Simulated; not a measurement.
# ZrTeSe monolayer, Janus: phonon inputs changed, part 2 of 2

Wanted: the effect of changed and faulty phonon settings on ZrTeSe monolayer, Janus.

DFT PBEsol, scalar-relativistic, plane waves, PAW.

So far, highest frequency on the path or at a solved wavevector (cm⁻¹): step 3 (response at finite wavevector) 247.

## 5. Test: listed wavevectors

The change under test: listed wavevectors. Wavevectors can be solved one by one, with no interpolation.

File input.yaml:

```yaml
crystal:
  lattice:
    - [3.8085566949, 0.0, 0.0]
    - [-1.9042783474, 3.2983068495, 0.0]
    - [0.0, 0.0, 30.0]
  atoms:
    - { symbol: Zr, position: [0.0, 0.0, 0.3366972933] }
    - { symbol: Se, position: [0.3333333333, 0.6666666667, 0.3863271965] }
    - { symbol: Te, position: [0.6666666667, 0.3333333333, 0.273642177] }
  periodic: [true, true, false]
kpoints:
  mp_grid: { grid: [12, 12, 1] }
hamiltonian:
  xc: pbesol
scf:
  occupations: { method: methfessel_paxton, width: 0.15 }
output:
  eigenvalues: true
phonons:
  method: dfpt
  qpoints: [[0.5, 0, 0], [0.5, 0.5, 0], [0.25, 0, 0]]
```

On the command line:

```console
$ dft run input.yaml --threads 8 --pin off --max-ram 14336MiB --backend cpu --events-out ev --progress --plain --runs-dir out
```

Numbers of over 12 decimals in the logs are rounded to 6 here.

Log:

```text
Engine: dft, aarch64-unknown-linux-gnu
Pseudopotentials: kind: paw
Pseudopotential: Zr, paw, valence charge 12, recommended cutoff 420 eV (normal), Zr.paw
Pseudopotential: Se, paw, valence charge 16, recommended cutoff 420 eV (normal), Se.paw
Pseudopotential: Te, paw, valence charge 16, recommended cutoff 420 eV (normal), Te.paw
Functional definition: PBEsol
  exchange = pbesol_x
  correlation = pbesol_c
Crystal: 3 atoms, lattice volume = 376.854 Å³
Basis set: ecut = 420 eV, 7349 PW (Γ), exchange–correlation on 54×54×432 points (8 copies of the dense FFT grid, shifted against one another)
Bands: 27, of which v1, the nominal top of the filled ones, is band 22 counted from 1 (21 counted from 0)
Symmetry: 6 space group operations
k-points: 19 of 144 (time reversal used)
Non-local potential: Zr, projectors of the file, l = 0: 3, l = 1: 2, l = 2: 2, l = 3: 2
Non-local potential: Se, projectors of the file, l = 0: 2, l = 1: 2, l = 2: 3, l = 3: 1
Non-local potential: Te, projectors of the file, l = 0: 2, l = 1: 2, l = 2: 2, l = 3: 2
PAW form: soft (Blöchl's): semilocal exchange-correlation on the pseudo side does not see the compensation charge
PAW frozen core: Zr, regenerated for the run's functional, and the local potential with it (the file was generated under x = pbe(κ = 0.804, μ = 0.219515), c = pbe(β = 0.066725))
PAW frozen core: Se, regenerated for the run's functional, and the local potential with it (the file was generated under x = pbe(κ = 0.804, μ = 0.219515), c = pbe(β = 0.066725))
PAW frozen core: Te, regenerated for the run's functional, and the local potential with it (the file was generated under x = pbe(κ = 0.804, μ = 0.219515), c = pbe(β = 0.066725))
PAW one-centre angular grid: Zr, 590 points (default); XC on 64 Gauss nodes
PAW one-centre angular grid: Se, 590 points (default); XC on 64 Gauss nodes
PAW one-centre angular grid: Te, 590 points (default); XC on 64 Gauss nodes
Initial density: superposition of atomic densities (neutral atoms: chi_scale 0, normalization atom), corrected by the library's trained network
Initial wavefunctions: pseudopotential atomic-orbital guess
Functional: x = pbesol(κ = 0.804, μ = 0.123457), c = pbesol(β = 0.046)
SCF iter   1: F=—  HF=-16457.615141 eV  |F-HF|=—  |Δ(HF+E_count)|=         —  Δρ=1.88e-3  dr2=1.08e-1  ethr=1.77e-3  ⟨swp⟩=11.0  Hψ=3138  notcnv=0
preconditioner: auto → LDOS  [metal: Δε(μ)=0.040 eV  Ē_g=7.425 eV  σ=0.150 eV  W_gap=0.22  n_scr=24 (ndim 8)  ℏωp=7.7 eV  f_vac=0.758  D(μ)=1.10/eV (n_scr^D=6)  β→1.0]
SCF iter   2: F=—  HF=-16457.614063 eV  |F-HF|=—  |Δ(HF+E_count)|=   1.08e-3  S|Δr|=    0.00e0  Δρ=1.38e-3  dr2=7.31e-2  ethr=2.45e-4  ⟨swp⟩=2.7  Hψ=1026  notcnv=0  defer=7
SCF iter   3: F=—  HF=-16457.606559 eV  |F-HF|=—  |Δ(HF+E_count)|=   7.50e-3  S|Δr|=    0.00e0  Δρ=3.54e-4  dr2=4.11e-3  ethr=1.66e-4  ⟨swp⟩=2.5  Hψ=661  notcnv=0  defer=7
SCF iter   4: F=—  HF=-16457.606265 eV  |F-HF|=—  |Δ(HF+E_count)|=   2.94e-4  S|Δr|=    0.00e0  Δρ=1.11e-4  dr2=7.39e-5  ethr=9.34e-6  ⟨swp⟩=3.1  Hψ=767  notcnv=0  defer=7
SCF iter   5: F=—  HF=-16457.606274 eV  |F-HF|=—  |Δ(HF+E_count)|=   9.16e-6  S|Δr|=    0.00e0  Δρ=3.39e-5  dr2=2.79e-6  ethr=1.68e-7  ⟨swp⟩=3.1  Hψ=1013  notcnv=0  defer=7
SCF iter   6: F=—  HF=-16457.606358 eV  |F-HF|=—  |Δ(HF+E_count)|=   8.42e-5  S|Δr|=    0.00e0  Δρ=9.82e-6  dr2=2.69e-7  ethr=6.35e-9  ⟨swp⟩=3.3  Hψ=1073  notcnv=0  defer=2
SCF iter   7: F=—  HF=-16457.606359 eV  |F-HF|=—  |Δ(HF+E_count)|=   9.05e-7  S|Δr|=    0.00e0  Δρ=2.40e-6  dr2=1.78e-8  ethr=6.10e-10  ⟨swp⟩=2.9  Hψ=982  notcnv=0  defer=2
SCF iter   8: F=—  HF=-16457.606359 eV  |F-HF|=—  |Δ(HF+E_count)|=   9.18e-8  S|Δr|=    0.00e0  Δρ=6.79e-7  dr2=3.20e-9  ethr=4.05e-11  ⟨swp⟩=3.1  Hψ=1061  notcnv=0  defer=2
SCF iter   9: F=—  HF=-16457.606359 eV  |F-HF|=—  |Δ(HF+E_count)|=   9.79e-9  S|Δr|=    0.00e0  Δρ=2.09e-7  dr2=3.31e-10  ethr=7.28e-12  ⟨swp⟩=3.1  Hψ=1038  notcnv=0  defer=2
SCF iter  10: F=—  HF=-16457.606359 eV  |F-HF|=—  |Δ(HF+E_count)|=   1.83e-9  S|Δr|=    0.00e0  Δρ=7.39e-8  dr2=2.97e-11  ethr=1.00e-12  ⟨swp⟩=2.7  Hψ=933  notcnv=0  defer=2
SCF iter  11: F=-16457.606359 eV  HF=-16457.606359 eV  |F-HF|=5.46e-11  |Δ(HF+E_count)|=  5.53e-10  S|Δr|=    0.00e0  Δρ=1.45e-8  dr2=1.20e-12  ethr=1.00e-12  ⟨swp⟩=15.4  Hψ=3459  notcnv=0
SCF 1 converged in 11 iterations: F = -16457.606359 eV  dr2 = 1.20e-12
[...]
NSCF: frozen V_eff on 19 k-points
NSCF: frozen V_eff on 43 k-points
DFPT response loops at q = (0, 0, 0) (fractional): preconditioner auto → none (partly filled bands, converged f_vac=0.758); β = 0.50; Broyden in place of MSR1
NSCF: frozen V_eff on 148 k-points
DFPT response loops at q = (0.5, 0, 0) (fractional): mixed as the last ones told, above
NSCF: frozen V_eff on 148 k-points
DFPT response loops at q = (0.5, 0.5, 0) (fractional): mixed as the last ones told, above
```

Elapsed: 4.2 min, on 8 threads of Arm Neoverse N1, shared host; peak memory 2.7 GiB.

The run was cut off at the time limit after its SCF cycle had converged; no result of it is taken.

The program's message: “Warning: RAYON”

## 6. Test: a typed displacement of 0.01 Å

The change under test: a typed displacement of 0.01 Å. A short step drowns in force noise and a long one picks up anharmonic terms. Against the base run the input also has finite displacements, to which this key belongs, in place of linear response, in a 2×2×1 supercell.

Edit input.yaml of step 5 so:

```diff
@@ -19,3 +19,12 @@
 phonons:
-  method: dfpt
-  qpoints: [[0.5, 0, 0], [0.5, 0.5, 0], [0.25, 0, 0]]
+  method: fd
+  supercell: [2, 2, 1]
+  temperatures: { t_max: 1000, t_step: 50 }
+  qpath:
+    path:
+      - [0.0, 0.0, 0.0]
+      - [0.5, 0.0, 0.0]
+      - [0.33333333, 0.33333333, 0.0]
+      - [0.0, 0.0, 0.0]
+    npoints: 10
+  amplitude: 0.01
```

Log:

```text
Engine: dft, aarch64-unknown-linux-gnu
Pseudopotentials: kind: paw
Pseudopotential: Zr, paw, valence charge 12, recommended cutoff 420 eV (normal), Zr.paw
Pseudopotential: Se, paw, valence charge 16, recommended cutoff 420 eV (normal), Se.paw
Pseudopotential: Te, paw, valence charge 16, recommended cutoff 420 eV (normal), Te.paw
Functional definition: PBEsol
  exchange = pbesol_x
  correlation = pbesol_c
Crystal: 12 atoms, lattice volume = 1507.415 Å³
Basis set: ecut = 420 eV, 29471 PW (Γ), exchange–correlation on 108×108×432 points (8 copies of the dense FFT grid, shifted against one another)
Bands: 108, of which v1, the nominal top of the filled ones, is band 88 counted from 1 (87 counted from 0)
Symmetry: 24 space group operations
k-points: 7 of 36 (time reversal used)
Non-local potential: Zr, projectors of the file, l = 0: 3, l = 1: 2, l = 2: 2, l = 3: 2
Non-local potential: Se, projectors of the file, l = 0: 2, l = 1: 2, l = 2: 3, l = 3: 1
Non-local potential: Te, projectors of the file, l = 0: 2, l = 1: 2, l = 2: 2, l = 3: 2
PAW form: soft (Blöchl's): semilocal exchange-correlation on the pseudo side does not see the compensation charge
PAW frozen core: Zr, regenerated for the run's functional, and the local potential with it (the file was generated under x = pbe(κ = 0.804, μ = 0.219515), c = pbe(β = 0.066725))
PAW frozen core: Se, regenerated for the run's functional, and the local potential with it (the file was generated under x = pbe(κ = 0.804, μ = 0.219515), c = pbe(β = 0.066725))
PAW frozen core: Te, regenerated for the run's functional, and the local potential with it (the file was generated under x = pbe(κ = 0.804, μ = 0.219515), c = pbe(β = 0.066725))
PAW one-centre angular grid: Zr, 590 points (default); XC on 64 Gauss nodes
PAW one-centre angular grid: Se, 590 points (default); XC on 64 Gauss nodes
PAW one-centre angular grid: Te, 590 points (default); XC on 64 Gauss nodes
Initial density: handed on by an earlier stage of this run
Initial wavefunctions: those handed on with the density
Functional: x = pbesol(κ = 0.804, μ = 0.123457), c = pbesol(β = 0.046)
SCF iter   1: F=—  HF=-65830.425438 eV  |F-HF|=—  |Δ(HF+E_count)|=         —  Δρ=6.20e-8  dr2=6.96e-11  ethr=5.68e-12  ⟨swp⟩=3.4  Hψ=1890  notcnv=0
preconditioner: auto → LDOS  [metal: Δε(μ)=0.035 eV  Ē_g=7.448 eV  σ=0.150 eV  W_gap=0.19  n_scr=168 (ndim 8)  ℏωp=7.7 eV  f_vac=0.758  D(μ)=4.81/eV (n_scr^D=6)  β→1.0]
SCF iter   2: F=-65830.425438 eV  HF=-65830.425438 eV  |F-HF|=8.73e-11  |Δ(HF+E_count)|=   2.04e-9  S|Δr|=    0.00e0  Δρ=4.06e-8  dr2=3.52e-11  ethr=1.00e-12  ⟨swp⟩=5.1  Hψ=2426  notcnv=0
SCF 1 converged in 2 iterations: F = -65830.425438 eV  dr2 = 3.52e-11
[...]
phonons: the bands overlap, so this run is a metal and interpolates without the dipole-dipole term. If the crystal is really an insulator or semiconductor, its LO-TO splitting is missing
Symmetry: 2 space group operations
k-points: 13 of 36 (time reversal used)
[...]
SCF 2 converged in 8 iterations: F = -65830.425047 eV  dr2 = 4.55e-11
[...]
SCF 3 converged in 6 iterations: F = -65830.425056 eV  dr2 = 4.05e-11
[...]
SCF 4 converged in 8 iterations: F = -65830.425123 eV  dr2 = 2.78e-11
[...]
```

Run time: 2.8 min. Hardware: 8 threads; peak memory 6.3 GiB.

The run was cut off at the time limit after its SCF cycle had converged; no result of it is taken.

The program's message: “Warning: RAYON”

## 7. Summary of results

```json
{"highest optical mode at the zone centre (no LO-TO term), base": "247 cm⁻¹", "lowest optical zone-centre mode, base": "97.3 cm⁻¹"}
```

What this shows: With Anderson mixing at beta 1.5 the run was refused at the start: mixing far too strong. With listed wavevectors the run was stopped at its time limit after 253 s, which says nothing on the setting. With a typed displacement of 0.01 Å the run was stopped at its time limit after 168 s, which says nothing on the setting. With no gap, or one that is small against the smearing, the frequencies hang on the k mesh and the smearing, most of all near Kohn anomalies. In a sheet or slab the interpolated bending branch near Γ is rough, since the rotational sum rule isn't imposed. A semilocal functional can close a gap that the real compound would have, so the metallic treatment may be an artefact of the level. Spin-orbit coupling is left out, which can matter for the heavy elements here. The starting cell was built on a prototype and not taken from a measurement. These are harmonic frequencies at zero temperature: anharmonic shifts, linewidths and thermal expansion are left out.

[Logs are printed without paths, hosts, clocks, repeated set-up lines and the standing remarks that a program may print on its own settings, such as how far it seeks lower states.]

[Hosts, paths, dates, database ids (printed as entryN), source tags and the programs' standing remarks are cut or masked in the printed files.]
